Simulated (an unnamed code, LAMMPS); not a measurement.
# Molecular dynamics of amorphous polyethylene (as short chains C12H26) at 300 K (76 atoms), part 2 of 3

Wanted: a short trajectory of amorphous polyethylene (as short chains C12H26) at 300 K (76 atoms) with its pair distributions.

unnamed code; Kohn-Sham DFT, PBE+D4, PAW (set soft_2), plane waves.

The cell: 24 C and 52 H. The network of contacts between molecules at the start is that of the classical potential that made the cell. The density was typed from a rule of thumb and may lie off the real one at this temperature. Sampling is at Γ alone, for a cell whose shortest periodic width is 9 Å.

So far: The starting structure; The classical run that made the cell; Dynamics at 300 K.

## 3. Dynamics at 300 K (continued)

Rows from the run:

| time (fs) | T (K) | potential (meV/atom) | conserved (meV/atom) |
| --- | --- | --- | --- |
| 0.0 | 300 | 0.0 | 0.00 |
| 6.5 | 306 | -0.7 | 0.00 |
| 13.5 | 315 | -1.9 | 0.03 |
| 20.0 | 317 | -2.1 | 0.05 |
| 26.5 | 312 | -1.5 | 0.05 |
| 33.5 | 376 | -9.7 | -0.02 |
| 40.0 | 304 | -0.5 | 0.01 |
| 46.5 | 347 | -6.0 | -0.01 |
| 53.5 | 276 | 3.0 | 0.04 |
| 60.0 | 276 | 3.1 | 0.05 |
| 66.5 | 300 | 0.0 | 0.03 |
| 73.5 | 290 | 1.3 | 0.02 |
| 80.0 | 296 | 0.5 | 0.00 |
| 86.5 | 310 | -1.3 | 0.00 |
| 93.5 | 296 | 0.5 | 0.02 |
| 100.0 | 304 | -0.5 | 0.03 |

Mean square displacement from the first frame to the last: C 0.13 Å², H 0.34 Å².

The mean square displacement by time lag:

| time lag (fs) | C (Å²) | H (Å²) |
| --- | --- | --- |
| 0.5 | 1.8e-5 | 1.8e-4 |
| 2.5 | 4.4e-4 | 0.00423 |
| 4.5 | 0.00136 | 0.0117 |
| 6.5 | 0.00267 | 0.0195 |
| 8.5 | 0.00427 | 0.0265 |
| 10.5 | 0.00610 | 0.0332 |
| 12.5 | 0.00811 | 0.0406 |
| 14.5 | 0.0102 | 0.0480 |
| 17.0 | 0.0128 | 0.0543 |
| 19.0 | 0.0149 | 0.0561 |
| 21.0 | 0.0169 | 0.0572 |
| 23.0 | 0.0192 | 0.0606 |
| 25.0 | 0.0216 | 0.0675 |
| 27.0 | 0.0242 | 0.0766 |
| 29.0 | 0.0270 | 0.0859 |
| 31.0 | 0.0300 | 0.0946 |
| 33.5 | 0.0340 | 0.106 |
| 35.5 | 0.0375 | 0.117 |
| 37.5 | 0.0412 | 0.128 |
| 39.5 | 0.0448 | 0.137 |
| 41.5 | 0.0485 | 0.144 |
| 43.5 | 0.0522 | 0.149 |
| 45.5 | 0.0558 | 0.156 |
| 47.5 | 0.0595 | 0.166 |
| 50.0 | 0.0638 | 0.180 |

The drift taken off is the plain mean over atoms, not the centre of mass, so with hydrogen in the cell the heavy atoms' values at short lags are too large.

Over the second half of 100 fs the temperature averages 294 K with swings of 15 K r.m.s. The conserved energy stays within 0.095 meV/atom, peak to peak. From first frame to last H has the largest mean square displacement, 0.34 Å² at the end; the farthest move is 1.34 Å. The run spans 0.10 ps, too short for its means to be equilibrium values.

## 4. Structure statistics late in the run

The g(r) is a mean over the second half; what follows it is taken at the last frame.

Density 0.807 g/cm³, 9.224 Å³ an atom.

Mean of 14 frames. Pair distribution functions g(r), in bins of 0.1 Å:

| r (Å) | total | H-H | H-C | C-C |
| --- | --- | --- | --- | --- |
| 0.95 | 0.00 | 0.00 | 0.00 | 0.00 |
| 1.05 | 3.87 | 0.00 | 8.97 | 0.00 |
| 1.15 | 4.33 | 0.00 | 10.00 | 0.00 |
| 1.25 | 0.03 | 0.00 | 0.06 | 0.00 |
| 1.35 | 0.00 | 0.00 | 0.00 | 0.00 |
| 1.45 | 0.17 | 0.00 | 0.00 | 1.66 |
| 1.55 | 1.47 | 0.02 | 0.00 | 14.60 |
| 1.65 | 0.48 | 0.69 | 0.00 | 1.57 |
| 1.75 | 1.15 | 2.46 | 0.00 | 0.00 |
| 1.85 | 0.60 | 1.28 | 0.00 | 0.00 |
| 1.95 | 0.16 | 0.34 | 0.01 | 0.00 |
| 2.05 | 0.51 | 0.26 | 0.90 | 0.00 |
| 2.15 | 2.29 | 0.31 | 4.96 | 0.00 |
| 2.25 | 1.45 | 0.68 | 2.61 | 0.00 |
| 2.35 | 0.65 | 1.20 | 0.21 | 0.00 |
| 2.45 | 0.89 | 1.76 | 0.06 | 0.41 |
| 2.55 | 1.33 | 2.16 | 0.26 | 2.01 |
| 2.65 | 1.31 | 1.65 | 0.65 | 2.61 |
| 2.75 | 1.09 | 1.18 | 1.09 | 0.65 |
| 2.85 | 1.00 | 0.79 | 1.45 | 0.00 |
| 2.95 | 0.98 | 0.82 | 1.37 | 0.00 |
| 3.05 | 1.20 | 1.67 | 0.97 | 0.00 |
| 3.15 | 0.91 | 1.22 | 0.74 | 0.24 |
| 3.25 | 0.68 | 0.74 | 0.72 | 0.20 |
| 3.35 | 0.62 | 0.77 | 0.59 | 0.06 |
| 3.45 | 0.71 | 0.79 | 0.72 | 0.32 |
| 3.55 | 0.77 | 0.83 | 0.83 | 0.21 |
| 3.65 | 0.76 | 0.78 | 0.78 | 0.55 |
| 3.75 | 0.80 | 0.92 | 0.76 | 0.43 |
| 3.85 | 0.99 | 0.96 | 1.06 | 0.81 |
| 3.95 | 1.03 | 0.97 | 0.97 | 1.48 |
| 4.05 | 1.09 | 0.89 | 1.13 | 1.85 |
| 4.15 | 0.99 | 0.84 | 1.17 | 0.86 |
| 4.25 | 1.11 | 0.89 | 1.32 | 1.22 |
| 4.35 | 1.00 | 0.82 | 1.19 | 1.01 |

Bonds by pair of elements; cutoffs follow the first minimum of g(r), held within bounds set by covalent radii, and pairs that aren't listed don't count as bonded:

| pair A-B | cutoff (Å) | bonds | mean length (Å) | spread (Å) | shortest (Å) | B about A | A about B |
| --- | --- | --- | --- | --- | --- | --- | --- |
| H-C | 1.34 | 52 | 1.11 | 0.033 | 1.03 | 1 | 2.17 |
| C-C | 1.85 | 22 | 1.55 | 0.048 | 1.45 | 1.83 | 1.83 |

How many atoms have how many bonded neighbours:

| element | mean | 1 | 4 |
| --- | --- | --- | --- |
| C | 4 | 0 | 24 |
| H | 1 | 52 | 0 |

Bond angles (no mean is given where the spread exceeds 20°):

| angle | count | mean (°) | spread (°) |
| --- | --- | --- | --- |
| C-C-H | 92 | 109 | 3.7 |
| H-C-H | 32 | 107 | 4.5 |
| C-C-C | 20 | 115 | 3.7 |

Counting bonds as in the table, all C atoms have 4 and all H atoms have 1 bonded neighbour. The C-C-H angle averages 109° with a spread of 4°.

## 5. Single point at the last frame

The last frame is solved again with fuller output, to read the electronic structure of a thermally displaced geometry.

Input file input.yaml:

```yaml
crystal:
  lattice:
    - [8.88329, 0.0, 0.0]
    - [0.0, 8.88329, 0.0]
    - [0.0, 0.0, 8.88329]
  atoms:
    - { symbol: C, position: [0.64474, 0.83691, 0.60693] }
    - { symbol: C, position: [0.62189, 0.98463, 0.68435] }
    - { symbol: C, position: [0.58108, 0.96305, 0.84942] }
    - { symbol: C, position: [0.52319, 0.1013, 0.93635] }
    - { symbol: C, position: [0.5227, 0.07802, 0.10385] }
    - { symbol: C, position: [0.47464, 0.21261, 0.19695] }
    - { symbol: C, position: [0.60672, 0.34257, 0.18858] }
    - { symbol: C, position: [0.63008, 0.44253, 0.33353] }
    - { symbol: C, position: [0.71178, 0.37112, 0.46913] }
    - { symbol: C, position: [0.88345, 0.37998, 0.45213] }
    - { symbol: C, position: [0.97221, 0.28843, 0.57886] }
    - { symbol: C, position: [0.93775, 0.34692, 0.74369] }
    - { symbol: H, position: [0.5389, 0.77374, 0.59606] }
    - { symbol: H, position: [0.72571, 0.77256, 0.68698] }
    - { symbol: H, position: [0.69141, 0.83208, 0.48833] }
    - { symbol: H, position: [0.72414, 0.05532, 0.67821] }
    - { symbol: H, position: [0.5278, 0.04739, 0.62989] }
    - { symbol: H, position: [0.49735, 0.86757, 0.84746] }
    - { symbol: H, position: [0.67862, 0.91578, 0.91791] }
    - { symbol: H, position: [0.59136, 0.20443, 0.91097] }
    - { symbol: H, position: [0.41079, 0.11819, 0.89352] }
    - { symbol: H, position: [0.45451, 0.97809, 0.13596] }
    - { symbol: H, position: [0.63285, 0.04029, 0.13293] }
    - { symbol: H, position: [0.46182, 0.16807, 0.31574] }
    - { symbol: H, position: [0.36413, 0.25875, 0.15533] }
    - { symbol: H, position: [0.57316, 0.4236, 0.09963] }
    - { symbol: H, position: [0.70786, 0.28706, 0.14831] }
    - { symbol: H, position: [0.68443, 0.54427, 0.30276] }
    - { symbol: H, position: [0.51426, 0.47748, 0.37446] }
    - { symbol: H, position: [0.66568, 0.25456, 0.48117] }
    - { symbol: H, position: [0.6649, 0.41559, 0.57854] }
    - { symbol: H, position: [0.91957, 0.48996, 0.45513] }
    - { symbol: H, position: [0.90489, 0.33878, 0.33692] }
    - { symbol: H, position: [0.95644, 0.17034, 0.56549] }
    - { symbol: H, position: [0.08893, 0.30467, 0.55074] }
    - { symbol: H, position: [0.01659, 0.30197, 0.82424] }
    - { symbol: H, position: [0.95292, 0.46454, 0.74054] }
    - { symbol: H, position: [0.82238, 0.32156, 0.7842] }
    - { symbol: C, position: [0.42605, 0.50838, 0.75087] }
    - { symbol: C, position: [0.29915, 0.5139, 0.8693] }
    - { symbol: C, position: [0.33367, 0.59751, 0.00515] }
    - { symbol: C, position: [0.21098, 0.58736, 0.13444] }
    - { symbol: C, position: [0.26747, 0.68268, 0.26042] }
    - { symbol: C, position: [0.15513, 0.7033, 0.38852] }
    - { symbol: C, position: [0.20498, 0.8061, 0.53382] }
    - { symbol: C, position: [0.07286, 0.84951, 0.64775] }
    - { symbol: C, position: [0.12591, 0.95267, 0.77421] }
    - { symbol: C, position: [0.03458, 0.96933, 0.92399] }
    - { symbol: C, position: [0.09506, 0.06128, 0.05796] }
    - { symbol: C, position: [0.9863, 0.0906, 0.18476] }
    - { symbol: H, position: [0.51835, 0.42169, 0.77366] }
    - { symbol: H, position: [0.48249, 0.62327, 0.73992] }
    - { symbol: H, position: [0.37476, 0.48378, 0.63894] }
    - { symbol: H, position: [0.28088, 0.39686, 0.89723] }
    - { symbol: H, position: [0.20092, 0.55494, 0.81311] }
    - { symbol: H, position: [0.43875, 0.55961, 0.06093] }
    - { symbol: H, position: [0.35634, 0.71517, 0.98912] }
    - { symbol: H, position: [0.10446, 0.64352, 0.08946] }
    - { symbol: H, position: [0.18713, 0.47051, 0.18048] }
    - { symbol: H, position: [0.29866, 0.80205, 0.2045] }
    - { symbol: H, position: [0.37519, 0.63187, 0.30169] }
    - { symbol: H, position: [0.05019, 0.75292, 0.34839] }
    - { symbol: H, position: [0.13932, 0.58674, 0.4363] }
    - { symbol: H, position: [0.29913, 0.74877, 0.59256] }
    - { symbol: H, position: [0.2423, 0.90913, 0.48663] }
    - { symbol: H, position: [0.98631, 0.90383, 0.57447] }
    - { symbol: H, position: [0.0266, 0.7475, 0.70998] }
    - { symbol: H, position: [0.23495, 0.89919, 0.79653] }
    - { symbol: H, position: [0.15535, 0.05987, 0.72374] }
    - { symbol: H, position: [0.91287, 0.99895, 0.89201] }
    - { symbol: H, position: [0.00568, 0.86105, 0.96302] }
    - { symbol: H, position: [0.19011, 0.00325, 0.10053] }
    - { symbol: H, position: [0.12705, 0.17765, 0.01997] }
    - { symbol: H, position: [0.88661, 0.15754, 0.14402] }
    - { symbol: H, position: [0.04392, 0.13954, 0.28527] }
    - { symbol: H, position: [0.93651, 0.98674, 0.21355] }
kpoints:
  mp_grid: { grid: [1, 1, 1] }
hamiltonian:
  xc: pbe
  dispersion: d4
scf:
  occupations: { method: gaussian, width: 0.05 }
output:
  forces: true
  stress: true
  populations: intrinsic
  dos:
    method: { smearing: { sigma: 0.1 } }
    de: 0.1
    projected: { site_lists: { C: [C], H: [H] } }
  eigenvalues: true
  write_density: true
  write_potential: true
  volumetric_format: npy
  elf: true
```

Command:

```sh
$ dft run input.yaml --threads 4 --pin off --max-ram 8192MiB --backend cpu --events-out ev --progress --plain --runs-dir out
```

Numbers of over 12 decimals in the logs are rounded to 6 here.

Output:

```text
[...]
Crystal: 76 atoms, lattice volume = 701.006 Å³
Basis set: ecut = 420 eV, 13613 PW (Γ), exchange–correlation on 120×120×120 points (8 copies of the dense FFT grid, shifted against one another)
Bands: 150, of which v1, the nominal top of the filled ones, is band 74 counted from 1 (73 counted from 0)
Symmetry: 1 space group operations
[...]
k-points: 1
[...]
SCF iter   1: F=—  HF=-6861.781617 eV  |F-HF|=—  |Δ(HF+E_count)|=         —  Δρ=3.63e-3  dr2=1.20e-1  ethr=1.77e-3  ⟨swp⟩=6.0  Hψ=712  notcnv=0  defer=21
[...]
SCF iter   8: F=-6861.793439 eV  HF=-6861.793439 eV  |F-HF|=3.75e-8  |Δ(HF+E_count)|=   5.90e-8  Δρ=2.39e-6  dr2=4.90e-8  ethr=6.76e-11  ⟨swp⟩=20.0  Hψ=1212  notcnv=0
SCF 1 converged in 8 iterations: F = -6861.793439 eV  dr2 = 4.90e-8
[...]
WARN: The input density's exchange-correlation potential varies sharply where the density is thin. Do not read a vacuum level from v_tot or v_xc, or from such a field of the output density. On a cell that repeats whose density bears no net charge and no dipole along the vacuum's axis use v_es (v_loc + v_h of the components); [...]
SCF converged after 8 iterations
Free energy (F): -6861.793439 eV
[...]
Internal energy: -6861.793439 eV  (E = F + TS)
E sigma→0 (E₀):  -6861.793439 eV
Fermi energy:    0.736066 eV
[...]
--- Forces (eV/Å), atoms counted from 1 ---
  atom   1  C      1.43163601    -1.64756349     0.07483501
  atom   2  C     -0.22056340     1.33594664    -0.14060459
  atom   3  C      0.42544035    -1.08267012     0.78694276
  atom   4  C      0.39755310    -0.15536199    -0.89248523
  atom   5  C     -1.17599613    -0.62320932    -0.03094479
  atom   6  C      1.16721599     0.99485592     0.69584404
  atom   7  C     -1.87808716     0.04954948     0.68539398
  atom   8  C     -1.75870974    -1.46311615     0.49543799
  atom   9  C     -1.07827107    -0.36602161     0.43801841
  atom  10  C     -1.19180803    -3.42696037     1.04348867
  atom  11  C     -1.09123166     1.82688806    -0.20941817
  atom  12  C     -0.37980379    -1.54320361    -1.52985911
  atom  13  H      0.04943351    -0.00055256     0.27763044
  atom  14  H     -0.95142018     0.25902015    -1.34648397
[...]
atom  75  H     -0.50427199    -0.09413571    -0.60087278
  atom  76  H     -0.63164823    -1.47159309     0.90071138
  max |Σ_I F_I| component: 6.51e-5 eV/Å
--- Stress (GPa, compression-positive) ---
       -0.527450       0.634914       0.175443
        0.634914       0.934672      -0.140203
        0.175443      -0.140203      -3.444749
  P = ⅓ Tr σ = -1.0125 GPa (-10.125 kbar)
--- Band table (eV) ---
[...]
--- intrinsic populations: 76 sites ---
  site symbol       q [e]
     0      C      4.4778
     1      C      4.2976
     2      C      4.2775
[...]
75      H      0.8226
  spilling = 0.000000 (of n_electrons = 148.000000)
```

Wall time 3 s (4 threads of AMD EPYC 9R45, shared host); peak memory 0.72 GiB; 8.8 s of CPU time.

The program notes that the exchange-correlation potential is rough where the density is thin.

Numbers from this run:

```
free energy                                      : -6861.7934 eV
free energy per atom                             : -90.2868 eV/atom
SCF cycles                                       : 8
pressure                                         : -1.013 GPa
r.m.s. force component                           : 0.8539 eV/Å
longest force                                    : 3.775 eV/Å
Fermi energy                                     : 0.7361 eV
gap (highest filled to lowest empty level) : 6.171 eV
```

Length of the force by element:

| element | coordination | atoms | mean length of the force (eV/Å) | spread | least | most |
| --- | --- | --- | --- | --- | --- | --- |
| C | all | 24 | 1.92 | 0.717 | 0.946 | 3.78 |
| H | all | 52 | 1.00 | 0.498 | 0.264 | 2.67 |

Intrinsic-atomic-orbital charges by element:

| element | coordination | atoms | mean charge (e) | spread | least | most |
| --- | --- | --- | --- | --- | --- | --- |
| C | all | 24 | -0.335 | 0.0724 | -0.522 | -0.251 |
| H | all | 52 | 0.154 | 0.0142 | 0.104 | 0.181 |

States in the cell by windows of 1 eV, zero at the Fermi level; the larger projections on atomic orbitals stand beside the total:

| from (eV) | to (eV) | total | C p | H s | C s |
| --- | --- | --- | --- | --- | --- |
| -14 | -13 | 5.6 | 1.2 | 1.4 | 3.0 |
| -13 | -12 | 4.0 | 1.0 | 1.1 | 1.9 |
| -12 | -11 | 4.0 | 1.0 | 1.2 | 1.8 |
| -11 | -10 | 12.8 | 4.2 | 4.3 | 4.0 |
| -10 | -9 | 3.2 | 1.1 | 1.1 | 0.9 |
| -9 | -8 | 4.1 | 2.8 | 1.1 | 0.0 |
| -8 | -7 | 14.2 | 10.3 | 3.5 | 0.1 |
| -7 | -6 | 17.7 | 13.0 | 4.2 | 0.2 |
| -6 | -5 | 17.1 | 12.0 | 4.7 | 0.2 |
| -5 | -4 | 24.4 | 15.5 | 8.5 | 0.2 |
| -4 | -3 | 22.5 | 14.5 | 7.8 | 0.2 |
| -3 | -2 | 0.1 | 0.1 | 0.0 | 0.0 |
| -2 | 2 | 0.0 | 0.0 | 0.0 | 0.0 |
| 2 | 3 | 0.5 | 0.1 | 0.2 | 0.1 |
| 3 | 4 | 8.6 | 1.3 | 3.2 | 1.5 |
| 4 | 5 | 14.6 | 2.5 | 5.2 | 1.7 |

Between -17 and -14 eV lie 18 more states.

The levels nearest the highest filled one (over half full), pooled over k-points and spins:

| level less the highest filled one (eV) | occupation |
| --- | --- |
| -0.411 | 2 |
| -0.329 | 2 |
| -0.256 | 2 |
| -0.208 | 2 |
| -0.103 | 2 |
| 0 | 2 |
| 6.17 | 0 |
| 6.43 | 0 |
| 6.73 | 0 |
| 7.04 | 0 |
| 7.10 | 0 |
| 7.24 | 0 |

Electrostatic potential energy in the bc plane at fractional x = 0.518, with atoms of C and H within 0.2 Å of it. With pseudopotentials it is smooth inside the atoms' cores, unlike the true potential.

Ten even steps from '_' (-35 eV) to '@' (5 eV), each cell a mean:
```
%%::____==%%@@@@@@@@@@@@@@@@@@@@@@@@@@@@@@@@@@@@@@
##..____--%%@@@@@@@@@@@@@@@@@@@@@@@@@@@@@@@@@@%%%%
**==..::**%%@@@@@@@@@@@@@@@@@@@@@@@@@@@@@@**++++==
++####%%@@@@@@@@@@@@%%@@@@@@@@@@@@@@@@@@%%::::==::
##%%@@@@@@@@@@@@@@%%::==%%%%@@%%@@@@@@@@@@##****++
%%@@@@@@@@@@@@@@@@##__::##%%%%++**@@@@@@@@@@@@%%%%
%%@@@@@@@@@@@@@@@@@@####%%%%%%++**@@@@@@@@@@@@@@%%
##**%%@@@@@@@@@@@@@@@@@@@@@@@@@@@@@@@@@@@@@@@@@@%%
==__++@@@@@@@@@@@@@@@@@@@@@@@@@@@@@@%%++##@@@@@@%%
##==##@@@@@@@@@@@@@@@@@@@@@@@@@@@@@@**__++@@@@@@@@
@@@@@@@@@@@@@@@@@@@@@@@@@@@@@@@@@@@@%%**%%@@@@@@@@
@@@@@@@@@@@@@@@@@@@@@@@@@@@@@@@@@@@@@@@@@@@@@@@@@@
@@@@@@@@@@@@@@@@@@@@@@@@@@@@@@@@@@@@@@@@@@@@@@@@@@
@@@@@@@@@@@@@@@@@@@@@@####@@@@@@@@@@@@@@@@@@@@@@@@
@@@@@@@@@@@@@@@@@@@@%%--..##@@@@@@@@@@@@@@@@@@@@@@
@@@@@@@@%%@@@@@@@@@@%%++--%%@@@@@@@@@@@@@@@@@@@@@@
@@@@@@%%%%%%@@@@@@@@@@%%@@@@@@@@@@@@@@@@@@@@@@@@@@
@@@@@@%%##++**%%@@@@@@@@@@@@@@@@@@@@@@@@@@@@@@@@@@
@@@@%%##--__::**##%%@@@@@@@@@@@@@@@@@@@@@@@@@@@@@@
%%++==++::__::**####%%@@@@@@@@@@@@@@@@@@@@@@@@@@@@
++____::++++**%%%%%%%%%%@@@@@@@@@@@@@@@@@@@@@@@@%%
--____..##%%@@@@@@@@%%%%@@@@@@@@@@@@@@@@@@@@@@@@%%
**::..==%%@@@@@@@@@@@@@@@@@@@@@@@@@@@@@@@@@@@@@@@@
%%**==++%%@@@@@@@@@@@@@@@@@@@@@@@@@@@@@@@@@@@@@@@@
```
Columns run along b (8.9 Å; values clipped at the 3rd and 97th percentile), rows up along c (8.9 Å). Atoms in or near the plane, at fractional coordinates: C at (0.10, 0.94), C at (0.08, 0.10), H at (0.77, 0.60), H at (0.05, 0.63), H at (0.87, 0.85), H at (0.48, 0.37), H at (0.42, 0.77).

Valence density in the bc plane at fractional x = 0.518, with atoms of C and H within 0.2 Å of it. It is the smooth field of the valence electrons, not physical close to the nuclei.

Values in e/Å³, 13 rows by 16 columns, each cell a mean:
```
0.9 1.7 1.4 0.5 0.1 0.0 0.0 0.0 0.0 0.0 0.0 0.0 0.0 0.1 0.2 0.3
1.0 1.1 0.9 0.4 0.1 0.0 0.1 0.1 0.1 0.1 0.0 0.0 0.1 0.6 1.2 1.1
0.4 0.2 0.1 0.1 0.0 0.1 0.7 0.9 0.5 0.4 0.2 0.1 0.1 0.4 0.8 0.7
0.4 0.2 0.0 0.0 0.0 0.1 0.4 0.7 0.5 0.6 0.4 0.1 0.1 0.1 0.2 0.3
1.1 0.7 0.1 0.0 0.0 0.0 0.1 0.1 0.1 0.1 0.1 0.2 0.5 0.3 0.2 0.3
0.3 0.2 0.0 0.0 0.0 0.0 0.0 0.0 0.0 0.0 0.0 0.2 0.7 0.4 0.1 0.1
0.0 0.0 0.0 0.0 0.0 0.0 0.0 0.1 0.0 0.0 0.0 0.0 0.1 0.1 0.0 0.0
0.0 0.0 0.0 0.0 0.0 0.0 0.2 0.7 0.4 0.1 0.0 0.0 0.0 0.0 0.0 0.0
0.0 0.1 0.3 0.3 0.1 0.1 0.3 0.9 0.5 0.1 0.0 0.0 0.0 0.0 0.0 0.0
0.1 0.2 0.6 0.9 0.7 0.4 0.3 0.2 0.1 0.0 0.0 0.0 0.0 0.0 0.0 0.0
0.6 0.9 1.2 1.4 1.2 0.7 0.4 0.2 0.0 0.0 0.0 0.0 0.0 0.0 0.1 0.3
1.4 1.8 1.3 0.6 0.3 0.3 0.4 0.3 0.1 0.1 0.0 0.0 0.0 0.0 0.1 0.4
0.7 1.6 0.9 0.2 0.1 0.1 0.1 0.1 0.1 0.1 0.0 0.0 0.0 0.0 0.0 0.2
```
Columns run along b (8.9 Å), rows up along c (8.9 Å). Atoms in or near the plane, at fractional coordinates: C at (0.10, 0.94), C at (0.08, 0.10), H at (0.77, 0.60), H at (0.05, 0.63), H at (0.87, 0.85), H at (0.48, 0.37), H at (0.42, 0.77).

Mean intrinsic-atomic-orbital charges: C -0.33, H +0.15 e. The largest share in the top eV of filled states is C p (64 % of the projected weight), and in the lowest eV of empty states H s (54 % of the projected weight).

[end of part 2 of 3]

[Logs are printed without paths, hosts, clocks, repeated set-up lines and the standing remarks that a program may print on its own settings, such as how far it seeks lower states.]

[Hosts, paths, dates, database ids (printed as entryN), source tags and the programs' standing remarks are cut or masked in the printed files.]
